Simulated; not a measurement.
# 1T-HfO2 on Hf(0001): work function and capacitance, part 2 of 4

Wanted: Δφ, ε and EOT of 1T-HfO2 on Hf(0001).

Plane-wave DFT, PBE-D3(BJ), built-in PAW.

So far, work function, upper face (eV): step 2 (the bare metal) 4.29.

## (3) Film on the metal, relaxed, 7 atoms, units 1

System of this step: 1 unit of 1T-HfO2 on Hf(0001). The cell holds 7 atoms: 5 Hf and 2 O. Its edges and angles: a = 3.240 Å, b = 3.240 Å, c = 31.137 Å, α = 90.0°, β = 90.0°, γ = 120.0°. Regions: metal, 4 atoms (4 Hf); film, 3 atoms (2 O and 1 Hf). Vacuum lies along c.

The structure is relaxed first, because levels and dipoles at a surface follow the positions of the outer atoms.

input.yaml

```yaml
crystal:
  lattice:
    - [3.24, 0.0, 0.0]
    - [-1.62, 2.8059223083, 0.0]
    - [0.0, 0.0, 31.1370993062]
  atoms:
    - { symbol: Hf, position: [0.33333333, 0.66666667, 0.2890442655] }
    - { symbol: Hf, position: [0.0, 0.0, 0.3695324784] }
    - { symbol: Hf, position: [0.33333333, 0.66666667, 0.4500206913] }
    - { symbol: Hf, position: [0.0, 0.0, 0.5305089041] }
    - { symbol: O, position: [0.3333333333, 0.6666666667, 0.6300685956] }
    - { symbol: Hf, position: [0.6666666633, 0.3333333367, 0.670512165] }
    - { symbol: O, position: [0.9999999933, 6.7e-09, 0.7109557345] }
kpoints:
  mp_grid: { grid: [12, 12, 1] }
hamiltonian:
  xc: pbe
  dispersion: d3bj
scf:
  occupations: { method: fermi_dirac, width: 0.1 }
  convergence: { dr2_threshold: 1.0e-09 }
efield:
  axis: 3
  dipole_correction: true
  ramp_position: 0.97
  ramp_width: 0.06
relax:
  f_tol: 0.01
  max_steps: 90
  constraints: [{ sites: [0, 1] }]
output:
  write_potential: true
  write_density: true
  volumetric_format: npy
```

Run with:

```sh
$ dft run input.yaml --threads 4 --pin off --max-ram 6144MiB --backend cpu --events-out ev --progress --plain --runs-dir out
```

Numbers of over 12 decimals in the logs are rounded to 6 here.

Output:

```text
[...]
Crystal: 7 atoms, lattice volume = 283.073 Å³
Basis set: ecut = 420 eV, 5661 PW (Γ), exchange–correlation on 48×48×432 points (8 copies of the dense FFT grid, shifted against one another)
Bands: 86, of which v1, the nominal top of the filled ones, is band 71 counted from 1 (70 counted from 0)
Symmetry: 6 space group operations
[...]
k-points: 19 of 144 (time reversal used)
[...]
SCF iter   1: F=—  HF=-79745.306924 eV  |F-HF|=—  |Δ(HF+E_count)|=         —  Δρ=7.23e-3  dr2=4.64e0  ethr=1.77e-3  p=-0.115 e·Å  D=-7.32e-2 V/Å  ΔV_dip=2.28 eV  dr2_dipole=7.01e-1  V_vac-E_F(+/−)=6.70/4.42 eV  ⟨swp⟩=6.2  Hψ=6199  notcnv=0  defer=13
[...]
SCF iter  16: F=-79745.160136 eV  HF=-79745.160136 eV  |F-HF|=1.75e-10  |Δ(HF+E_count)|=   3.39e-9  Δρ=1.42e-7  dr2=2.34e-10  ethr=1.00e-12  p=-0.069 e·Å  D=-4.40e-2 V/Å  ΔV_dip=1.37 eV  dr2_dipole=4.88e-11  V_vac-E_F(+/−)=5.69/4.32 eV  ⟨swp⟩=9.2  Hψ=11482  notcnv=0
SCF 1 converged in 16 iterations: F = -79745.160136 eV  dr2 = 2.34e-10
[...]
relax step   1: F+E_penalty+E_count = -79745.16013597 eV  Δ(F+E_penalty+E_count) = +0.000e0 eV  max|allowed force component| = 4.015e0 eV/Å  Δτ_max = 0.0000 Å  (16 SCF iters, accepted)
[...]
SCF iter  15: F=-79746.114228 eV  HF=-79746.114228 eV  |F-HF|=1.05e-9  |Δ(HF+E_count)|=   9.31e-9  Δρ=2.57e-7  dr2=6.78e-10  ethr=1.00e-12  p=0.019 e·Å  D=1.22e-2 V/Å  ΔV_dip=-0.38 eV  dr2_dipole=6.31e-11  V_vac-E_F(+/−)=3.96/4.34 eV  ⟨swp⟩=7.7  Hψ=11949  notcnv=0
SCF 2 converged in 15 iterations: F = -79746.114228 eV  dr2 = 6.78e-10
relax step   2: F+E_penalty+E_count = -79746.11422790 eV  Δ(F+E_penalty+E_count) = -9.541e-1 eV  max|allowed force component| = 1.872e0 eV/Å  Δτ_max = 0.1949 Å  (15 SCF iters, accepted)
[...]
SCF iter  14: F=-79746.307335 eV  HF=-79746.307335 eV  |F-HF|=2.91e-11  |Δ(HF+E_count)|=  9.75e-10  Δρ=1.58e-7  dr2=2.99e-10  ethr=1.00e-12  p=0.023 e·Å  D=1.48e-2 V/Å  ΔV_dip=-0.46 eV  dr2_dipole=1.08e-10  V_vac-E_F(+/−)=3.89/4.35 eV  ⟨swp⟩=8.9  Hψ=11117  notcnv=0
SCF 3 converged in 14 iterations: F = -79746.307335 eV  dr2 = 2.99e-10
relax step   3: F+E_penalty+E_count = -79746.30733501 eV  Δ(F+E_penalty+E_count) = -1.931e-1 eV  max|allowed force component| = 5.109e-1 eV/Å  Δτ_max = 0.1611 Å  (14 SCF iters, accepted)
[... from here on, the SCF cycles and remarks between the steps are left out ...]
relax step   4: F+E_penalty+E_count = -79746.34564528 eV  Δ(F+E_penalty+E_count) = -3.831e-2 eV  max|allowed force component| = 8.758e-2 eV/Å  Δτ_max = 0.1935 Å  (14 SCF iters, accepted)
relax step   5: F+E_penalty+E_count = -79746.35035943 eV  Δ(F+E_penalty+E_count) = -4.714e-3 eV  max|allowed force component| = 3.878e-2 eV/Å  Δτ_max = 0.1000 Å  (11 SCF iters, accepted)
relax step   6: F+E_penalty+E_count = -79746.35668222 eV  Δ(F+E_penalty+E_count) = -6.323e-3 eV  max|allowed force component| = 4.390e-2 eV/Å  Δτ_max = 0.1994 Å  (12 SCF iters, accepted)
relax step   7: F+E_penalty+E_count = -79746.36495053 eV  Δ(F+E_penalty+E_count) = -8.268e-3 eV  max|allowed force component| = 5.482e-2 eV/Å  Δτ_max = 0.1904 Å  (12 SCF iters, accepted)
relax step   8: F+E_penalty+E_count = -79746.38074291 eV  Δ(F+E_penalty+E_count) = -1.579e-2 eV  max|allowed force component| = 1.179e-1 eV/Å  Δτ_max = 0.1909 Å  (12 SCF iters, accepted)
relax step   9: F+E_penalty+E_count = -79746.41528400 eV  Δ(F+E_penalty+E_count) = -3.454e-2 eV  max|allowed force component| = 2.637e-1 eV/Å  Δτ_max = 0.1959 Å  (12 SCF iters, accepted)
relax step  10: F+E_penalty+E_count = -79746.47994245 eV  Δ(F+E_penalty+E_count) = -6.466e-2 eV  max|allowed force component| = 4.786e-1 eV/Å  Δτ_max = 0.1950 Å  (10 SCF iters, accepted)
relax step  11: F+E_penalty+E_count = -79746.58394038 eV  Δ(F+E_penalty+E_count) = -1.040e-1 eV  max|allowed force component| = 7.839e-1 eV/Å  Δτ_max = 0.1911 Å  (11 SCF iters, accepted)
relax step  12: F+E_penalty+E_count = -79746.70164890 eV  Δ(F+E_penalty+E_count) = -1.177e-1 eV  max|allowed force component| = 9.289e-1 eV/Å  Δτ_max = 0.1904 Å  (11 SCF iters, accepted)
relax step  13: F+E_penalty+E_count = -79746.79881477 eV  Δ(F+E_penalty+E_count) = -9.717e-2 eV  max|allowed force component| = 3.496e-1 eV/Å  Δτ_max = 0.1946 Å  (11 SCF iters, accepted)
relax step  14: F+E_penalty+E_count = -79746.80740787 eV  Δ(F+E_penalty+E_count) = -8.593e-3 eV  max|allowed force component| = 2.267e-1 eV/Å  Δτ_max = 0.1021 Å  (11 SCF iters, accepted)
relax step  15: F+E_penalty+E_count = -79746.81321235 eV  Δ(F+E_penalty+E_count) = -5.804e-3 eV  max|allowed force component| = 2.107e-2 eV/Å  Δτ_max = 0.0284 Å  (10 SCF iters, accepted)
SCF iter   1: F=—  HF=-79746.813322 eV  |F-HF|=—  |Δ(HF+E_count)|=         —  Δρ=2.28e-4  dr2=1.71e-3  ethr=1.01e-5  p=0.021 e·Å  D=1.37e-2 V/Å  ΔV_dip=-0.43 eV  dr2_dipole=4.46e-4  V_vac-E_F(+/−)=3.93/4.36 eV  ⟨swp⟩=2.0  Hψ=2225  notcnv=0  defer=33
[...]
SCF iter   8: F=-79746.813256 eV  HF=-79746.813256 eV  |F-HF|=1.85e-9  |Δ(HF+E_count)|=   8.16e-9  Δρ=2.45e-7  dr2=3.60e-10  ethr=1.00e-12  p=0.021 e·Å  D=1.32e-2 V/Å  ΔV_dip=-0.41 eV  dr2_dipole=4.16e-12  V_vac-E_F(+/−)=3.95/4.36 eV  ⟨swp⟩=9.7  Hψ=12215  notcnv=0
SCF 16 converged in 8 iterations: F = -79746.813256 eV  dr2 = 3.60e-10
relax step  16: F+E_penalty+E_count = -79746.81325562 eV  Δ(F+E_penalty+E_count) = -4.327e-5 eV  max|allowed force component| = 1.273e-3 eV/Å  Δτ_max = 0.0036 Å  (8 SCF iters, accepted)
NSCF: frozen V_eff on 19 k-points
[...]
WARN: The output density's exchange-correlation potential varies sharply where the density is thin. Do not read a vacuum level from v_tot or v_xc, or from such a field of the output density. On a cell that repeats whose density bears no net charge and no dipole along the vacuum's axis use v_es (v_loc + v_h of the components); under efield.dipole_correction with no amplitude use v_es + v_field, which holds any externa [...]
SCF converged after 8 iterations
Free energy (F): -79746.813256 eV
[...]
Internal energy: -79746.591494 eV  (E = F + TS)
E sigma→0 (E₀):  -79746.702375 eV
Entropy (-TS):   -0.221761 eV (-31.680 meV/atom)
Fermi energy:    6.230974 eV
Dipole field:    D = 0.013248 V/Å  (p = 0.020725 e·Å, saw-weighted, corrected)
Work function:   Φ+ = 3.9473 eV   Φ− = 4.3598 eV
[...]
--- Forces (eV/Å), atoms counted from 1 ---
  atom   1  Hf     0.00000000    -0.00000000     0.66167997
  atom   2  Hf    -0.00000000     0.00000000    -0.66267917
  atom   3  Hf     0.00000000    -0.00000000    -0.00007537
  atom   4  Hf    -0.00000000     0.00000000     0.00008809
  atom   5  O     -0.00000000     0.00000000     0.00023392
  atom   6  Hf    -0.00000000     0.00000000     0.00127299
  atom   7  O      0.00000000     0.00000000    -0.00052058
  max |Σ_I F_I| component: 1.38e-7 eV/Å
--- Band table (eV; the first three rows and the last of 19) ---
  k-point 0: bands = [... 67 lower, 5.9508, 6.2791, 6.5305, 6.5305, 6.8172, 7.1038, 7.3417, 7.3417, ... 11 higher]
  k-point 1: bands = [... 67 lower, 5.8602, 6.2395, 6.3450, 6.6640, 6.6870, 7.0170, 7.0572, 7.2409, ... 11 higher]
  k-point 2: bands = [... 67 lower, 5.4805, 5.9388, 6.0311, 6.4099, 6.5371, 6.9329, 7.0480, 7.0713, ... 11 higher]
  k-point 18: bands = [... 67 lower, 4.8419, 5.1635, 5.3242, 6.0389, 6.1479, 6.2048, 6.4129, 6.6904, ... 11 higher]
--- Relaxed structure (16 steps of the walk, 16 accepted, 0 SCFs on fresh bases) ---
  F+E_penalty+E_count = -79746.81325562 eV   max|allowed force component| = 1.273e-3 eV/Å
  atoms:
    - { symbol: Hf, position: [0.333333, 0.666667, 0.2890442655] }
    - { symbol: Hf, position: [2.1147105624850892e-17, 5.322539146406146e-18, 0.369532] }
    - { symbol: Hf, position: [0.333333, 0.666667, 0.450240] }
    - { symbol: Hf, position: [2.2361043666159454e-17, 5.322539146406053e-18, 0.531192] }
    - { symbol: O, position: [0.333333, 0.666667, 0.578285] }
    - { symbol: Hf, position: [0.666667, 0.333333, 0.615766] }
    - { symbol: O, position: [1.000000, 5.823223712970549e-18, 0.646761] }
```

Run time: 2.8 min. Hardware: 4 threads of Intel Xeon Platinum 8559C (Emerald Rapids), shared host; peak memory 1.1 GiB.

Step by step:

```tsv
step	energy less that of the first step (eV)	largest force component (eV/Å)
1	0.0000	4.0154
2	-0.9541	1.8721
3	-1.1472	0.5109
4	-1.1855	0.0876
5	-1.1902	0.0388
6	-1.1965	0.0439
7	-1.2048	0.0548
8	-1.2206	0.1179
9	-1.2551	0.2637
10	-1.3198	0.4786
11	-1.4238	0.7839
12	-1.5415	0.9289
13	-1.6387	0.3496
14	-1.6473	0.2267
15	-1.6531	0.0211
16	-1.6531	0.0013
```

Forces are held to the 6 operations that the run works with; a distortion that breaks them can't arise in this run.

The atoms that moved most (Å):

```tsv
atom	dx	dy	dz	length
O7	0.000	0.000	-1.999	1.999
Hf6	0.000	0.000	-1.705	1.705
O5	0.000	0.000	-1.612	1.612
Hf4	0.000	0.000	0.021	0.021
Hf3	0.000	0.000	0.007	0.007
```

The relaxed structure:

```cif
data_structure
_symmetry_space_group_name_H-M 'P 1'
_symmetry_Int_Tables_number 1
_cell_length_a 3.2400
_cell_length_b 3.2400
_cell_length_c 31.1371
_cell_angle_alpha 90.000
_cell_angle_beta 90.000
_cell_angle_gamma 120.000
_cell_volume 283.07
loop_
_atom_site_label
_atom_site_type_symbol
_atom_site_fract_x
_atom_site_fract_y
_atom_site_fract_z
_atom_site_occupancy
Hf1 Hf 0.33333 0.66667 0.28904 1
Hf2 Hf 0.00000 0.00000 0.36953 1
Hf3 Hf 0.33333 0.66667 0.45024 1
Hf4 Hf 0.00000 0.00000 0.53119 1
O5 O 0.33333 0.66667 0.57828 1
Hf6 Hf 0.66667 0.33333 0.61577 1
O7 O 0.00000 0.00000 0.64676 1
```

Numbers from this step:

| Property | Result |
| --- | --- |
| energy at zero smearing | -79746.7024 eV |
| work function, upper face | 3.947 eV |
| work function, lower face | 4.360 eV |
| dipole along the normal | 0.02073 e·Å |
| step between the vacuum levels | -0.4125 eV |

Running mean over 2.506 and then 5.419 Å of the planar mean; the ramp of the sawtooth is left out. Table of electron's electrostatic potential energy less the Fermi level by z:

```tsv
z (Å)	electron's electrostatic potential energy less the Fermi level (eV)
4	4.26
5	3.66
6	1.95
7	-0.186
8	-2.30
9	-4.39
10	-6.24
11	-7.11
12	-7.15
13	-7.13
14	-7.27
15	-7.80
16	-8.53
17	-9.42
18	-9.40
19	-8.00
20	-5.62
21	-2.93
22	0.0209
23	2.53
24	3.74
25	3.94
26	3.95
27	3.95
```

The relaxation took 16 steps and lowered the energy by 1.7 eV; the largest force on the free atoms ends at 0.0013 eV/Å.

The work function is now 3.95 eV, -0.34 eV from the bare metal.

## (4) Atoms held, 7 atoms, units 1, field 0.1 V/Å

A sawtooth potential applies the field, turning back in the middle of the vacuum. With the dipole correction the typed value is the field outside the slab. The induced dipole is small, so the SCF threshold is tight.

input.yaml

```yaml
crystal:
  lattice:
    - [3.24, 0.0, 0.0]
    - [-1.62, 2.8059223083, 0.0]
    - [0.0, 0.0, 31.1370993062]
  atoms:
    - { symbol: Hf, position: [0.3333333333, 0.6666666667, 0.2890442655] }
    - { symbol: Hf, position: [0.0, 0.0, 0.3695324784] }
    - { symbol: Hf, position: [0.3333333333, 0.6666666667, 0.4502397553] }
    - { symbol: Hf, position: [0.0, 0.0, 0.531191564] }
    - { symbol: O, position: [0.3333333333, 0.6666666667, 0.5782848391] }
    - { symbol: Hf, position: [0.6666666667, 0.3333333333, 0.615765615] }
    - { symbol: O, position: [1.0, 0.0, 0.6467613697] }
kpoints:
  mp_grid: { grid: [12, 12, 1] }
hamiltonian:
  xc: pbe
  dispersion: d3bj
scf:
  occupations: { method: fermi_dirac, width: 0.1 }
  convergence: { dr2_threshold: 1.0e-10 }
efield:
  axis: 3
  dipole_correction: true
  ramp_position: 0.97
  ramp_width: 0.06
  amplitude: 0.1
output:
  write_potential: true
  write_density: true
  volumetric_format: npy
```

Output:

```text
[...]
Crystal: 7 atoms, lattice volume = 283.073 Å³
Basis set: ecut = 420 eV, 5661 PW (Γ)
Bands: 86, of which v1, the nominal top of the filled ones, is band 71 counted from 1 (70 counted from 0)
Symmetry: 6 space group operations
[...]
k-points: 19 of 144 (time reversal used)
[...]
SCF iter   1: F=—  HF=-79751.521402 eV  |F-HF|=—  |Δ(HF+E_count)|=         —  Δρ=6.52e-2  dr2=4.55e1  ethr=3.10e-3  p=0.070 e·Å  D=4.45e-2 V/Å  ΔV_dip=-1.38 eV  dr2_dipole=2.17e0  V_vac-E_F(+/−)=7.41/5.94 eV  ⟨swp⟩=5.8  Hψ=5970  notcnv=0  defer=15
[...]
SCF iter  16: F=-79746.818901 eV  HF=-79746.818901 eV  |F-HF|=1.46e-11  |Δ(HF+E_count)|=  8.73e-11  Δρ=1.03e-7  dr2=7.11e-11  ethr=1.00e-12  p=0.091 e·Å  D=5.85e-2 V/Å  ΔV_dip=-1.82 eV  dr2_dipole=1.23e-11  V_vac-E_F(+/−)=4.84/3.80 eV  ⟨swp⟩=11.2  Hψ=7473  notcnv=0
SCF 1 converged in 16 iterations: F = -79746.818901 eV  dr2 = 7.11e-11
[...]
SCF converged after 16 iterations
Free energy (F): -79746.818901 eV
[...]
Internal energy: -79746.597601 eV  (E = F + TS)
E sigma→0 (E₀):  -79746.708251 eV
Entropy (-TS):   -0.221300 eV (-31.614 meV/atom)
Fermi energy:    6.122847 eV
Dipole field:    D = 0.058478 V/Å  (p = 0.091481 e·Å, saw-weighted, corrected)
Work function:   not extracted (applied field tilts the vacuum); planar V_es + V_field profile in the machine report
[...]
--- Band table (eV; the first three rows and the last of 19) ---
  k-point 0: bands = [... 67 lower, 5.8429, 6.1548, 6.4253, 6.4253, 6.7084, 6.9984, 7.2339, 7.2339, ... 11 higher]
  k-point 1: bands = [... 67 lower, 5.7527, 6.1197, 6.2363, 6.5586, 6.5799, 6.9096, 6.9489, 7.1336, ... 11 higher]
  k-point 2: bands = [... 67 lower, 5.3738, 5.8301, 5.9181, 6.3016, 6.4297, 6.8242, 6.9422, 6.9621, ... 11 higher]
  k-point 18: bands = [... 67 lower, 4.7337, 5.0557, 5.2160, 5.9331, 6.0400, 6.0975, 6.3065, 6.5837, ... 11 higher]
```

It took 17 s on 4 threads; peak memory 1.1 GiB; 67 s of CPU time.

The column dr2 measures how far the density is from self-consistency, as an energy; F and HF (Harris–Foulkes) agree once it is small.

Numbers from this step:

| Property | Result |
| --- | --- |
| energy at zero smearing | -79746.7083 eV |
| dipole along the normal | 0.09148 e·Å |

The dipole is 0.0915 e·Å.

## (5) Single point, 7 atoms, units 1, field -0.1 V/Å

input.yaml: that of step 4 with these lines changed.

```diff
@@ -26,3 +26,3 @@
   ramp_width: 0.06
-  amplitude: 0.1
+  amplitude: -0.1
 output:
```

Output:

```text
[...]
Crystal: 7 atoms, lattice volume = 283.073 Å³
Basis set: ecut = 420 eV, 5661 PW (Γ)
Bands: 86, of which v1, the nominal top of the filled ones, is band 71 counted from 1 (70 counted from 0)
Symmetry: 6 space group operations
[...]
k-points: 19 of 144 (time reversal used)
[...]
SCF iter   1: F=—  HF=-79751.545025 eV  |F-HF|=—  |Δ(HF+E_count)|=         —  Δρ=6.52e-2  dr2=4.59e1  ethr=3.10e-3  p=-0.070 e·Å  D=-4.45e-2 V/Å  ΔV_dip=1.39 eV  dr2_dipole=2.13e0  V_vac-E_F(+/−)=5.89/7.15 eV  ⟨swp⟩=5.7  Hψ=5971  notcnv=0  defer=14
[...]
SCF iter  16: F=-79746.814749 eV  HF=-79746.814749 eV  |F-HF|=1.31e-10  |Δ(HF+E_count)|=  1.02e-10  Δρ=5.95e-8  dr2=1.32e-11  ethr=1.00e-12  p=-0.050 e·Å  D=-3.19e-2 V/Å  ΔV_dip=0.99 eV  dr2_dipole=2.43e-13  V_vac-E_F(+/−)=3.22/4.88 eV  ⟨swp⟩=12.2  Hψ=6728  notcnv=0
SCF 1 converged in 16 iterations: F = -79746.814749 eV  dr2 = 1.32e-11
[...]
SCF converged after 16 iterations
Free energy (F): -79746.814749 eV
[...]
Internal energy: -79746.592580 eV  (E = F + TS)
E sigma→0 (E₀):  -79746.703664 eV
Entropy (-TS):   -0.222168 eV (-31.738 meV/atom)
Fermi energy:    6.338041 eV
Dipole field:    D = -0.031877 V/Å  (p = -0.049867 e·Å, saw-weighted, corrected)
Work function:   not extracted (applied field tilts the vacuum); planar V_es + V_field profile in the machine report
[...]
--- Band table (eV; the first three rows and the last of 19) ---
  k-point 0: bands = [... 67 lower, 6.0574, 6.4024, 6.6348, 6.6348, 6.9250, 7.2080, 7.4485, 7.4485, ... 11 higher]
  k-point 1: bands = [... 67 lower, 5.9665, 6.3576, 6.4534, 6.7684, 6.7930, 7.1232, 7.1644, 7.3471, ... 11 higher]
  k-point 2: bands = [... 67 lower, 5.5862, 6.0463, 6.1432, 6.5171, 6.6434, 7.0406, 7.1527, 7.1794, ... 11 higher]
  k-point 18: bands = [... 67 lower, 4.9489, 5.2703, 5.4314, 6.1437, 6.2548, 6.3111, 6.5184, 6.7961, ... 11 higher]
```

Wall time 17 s (4 threads); peak memory 1.1 GiB.

Numbers from this step:

```
energy at zero smearing : -79746.7037 eV
dipole along the normal : -0.04987 e·Å
```

The dipole is -0.0499 e·Å.

## (6) Response with the atoms held, 7 atoms, units 1

This step: plane-wave DFT, PBE-D3(BJ), built-in PAW; a film on a metal in a field, atoms held.

The two fields give this film's response with the atoms held: the electronic part.

This step gave:

```yaml
equivalent_conductor_thickness_p_eps_0ae: 14.07 Å
distance_between_the_outer_atoms: 11.14 Å
vacuum_equivalent_thickness: -0.5212 Å
film_thickness: 3.599 Å
```

Local field over the applied field, running mean. From the potentials at -0.1 and 0.1 V/Å; running mean over 2.506 and then 5.419 Å. The local field over applied field by z:

```tsv
z (Å)	local field over applied field
5	0.797
6	0.617
7	0.427
8	0.250
9	0.0975
10	0.0105
11	-0.0101
12	-0.00327
13	-7.8e-4
14	-3.9e-4
15	-4.4e-4
16	0.00440
17	0.0253
18	0.0879
19	0.212
20	0.382
21	0.563
22	0.735
23	0.878
24	0.964
25	0.946
```

Electrons, planar mean, per unit field. Induced electron density against z:

```tsv
z (Å)	induced electron density (e/Å³ per V/Å)
4.5	1.2e-4
5.0	2.6e-4
5.5	5.8e-4
6.0	0.00122
6.5	0.00233
7.0	0.00362
7.5	0.00383
8.0	0.00125
8.5	-0.00220
9.0	-6.1e-4
9.5	5.8e-4
10.0	2.4e-4
10.5	-1.2e-4
11.0	-1.9e-4
11.5	-1.0e-5
12.0	2.2e-5
12.5	6.6e-5
13.0	2.1e-6
13.5	-1.3e-5
14.0	-1.4e-4
14.5	1.1e-4
15.0	1.5e-5
15.5	-1.2e-4
16.0	-3.3e-5
16.5	1.7e-4
17.0	2.8e-4
17.5	3.1e-5
18.0	-7.4e-4
18.5	-6.6e-4
19.0	2.1e-4
19.5	-1.9e-4
20.0	-0.00209
20.5	-0.00262
21.0	-0.00316
21.5	-0.00149
22.0	-5.4e-4
22.5	-1.8e-4
23.0	-5.7e-5
23.5	-1.8e-5
24.0	-5.6e-6
24.5	-1.8e-6
25.0	-6.3e-7
```

By hand: between -0.1 and 0.1 V/Å the dipole changes by 0.1413 e·Å, a slope of 0.7067 e·Å²/V. A perfect conductor of thickness t has p = ε₀AEt, so t = 180.95 × 0.7067 / 9.091 = 14.07 Å (e/ε₀ = 180.95 V·Å, A in Å²).

From the metal's top layer to the film's top atom it is 3.6 Å, gap included. Seen from far outside, the potential is that of a bare conductor whose surface lies 0.52 Å over the top atom: the vacuum-equivalent thickness, -0.52 Å.

[end of part 2 of 4]

[Logs are printed without paths, hosts, clocks, repeated set-up lines and the standing remarks that a program may print on its own settings, such as how far it seeks lower states.]

[Hosts, paths, dates, database ids (printed as entryN), source tags and the programs' standing remarks are cut or masked in the printed files.]

[Maps of the electrostatic potential energy from the program leave out the sawtooth potential of an applied field or a dipole correction, so their vacuum need not be flat; planar profiles and work functions include it.]
